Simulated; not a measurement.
**ReS2 monolayer (2H): from the cell to its phonons**

The cell holds 3 atoms: 1 Re and 2 S. Its edges and angles: a = 3.313 Å, b = 3.313 Å, c = 30.000 Å, α = 90.0°, β = 90.0°, γ = 120.0°. Vacuum lies along c.

```xyz
3
Lattice="3.3131 0.0000 0.0000 -1.6565 2.8692 0.0000 0.0000 0.0000 30.0000" Properties=species:S:1:pos:R:3
Re    0.0000    1.9128   10.0000
S     1.6565    0.9564   11.4423
S     1.6565    0.9564    8.5577
```

- method: DFT PBE, scalar-relativistic, plane waves, PAW
- program: unnamed code
- settings of one run: cutoff 420 eV, 18×18×1 k-mesh, 6×6×1 q-mesh, Methfessel-Paxton occupations, smearing width 0.15 eV
- cost: 4 runs, 9.8 min in all on 8 threads of Arm Neoverse V2, shared host (the runs of this entry)
- notes: Values taken over the cell’s volume include its vacuum. The program’s warnings: eigensolver not converged and vibrations at or below zero. With no gap, or one that is small against the smearing, the frequencies hang on the k mesh and the smearing, most of all near Kohn anomalies. The phonon runs are without spin polarisation, although the cell has an odd electron count. In a sheet or slab the interpolated bending branch near Γ is rough, since the rotational sum rule isn’t imposed. Spin-orbit coupling is left out, which can matter for the heavy elements here. A phonon run warned that its eigensolver left some bands unconverged in a pass. The starting cell was built on a prototype and not taken from a measurement. These are harmonic frequencies at zero temperature: anharmonic shifts, linewidths and thermal expansion are left out.
- space group after relaxation (within 0.01 Å): P-6m2
- area per atom: 3.17 Å²
- electronic character: no gap on this mesh
- highest optical mode at the zone centre (no LO-TO term): 387 cm⁻¹
- lowest optical zone-centre mode: 276 cm⁻¹
- lowest mode on the q mesh (acoustic modes at Γ apart): -127 cm⁻¹
- highest frequency on the path or at a solved wavevector: 387 cm⁻¹
- imaginary modes on the 6×6×1 q mesh: yes

Modes are clearly imaginary (beyond 10i cm⁻¹) at 5 of the 7 irreducible wavevectors, most at q = (0, -0.5, 0) (127.5i cm⁻¹), so this structure is not a minimum of the energy. The optical modes at Γ span 276 to 387 cm⁻¹.

[Logs are printed without paths, hosts, clocks, repeated set-up lines and the standing remarks that a program may print on its own settings, such as how far it seeks lower states.]

[Hosts, paths, dates, database ids (printed as entryN), source tags and the programs' standing remarks are cut or masked in the printed files.]
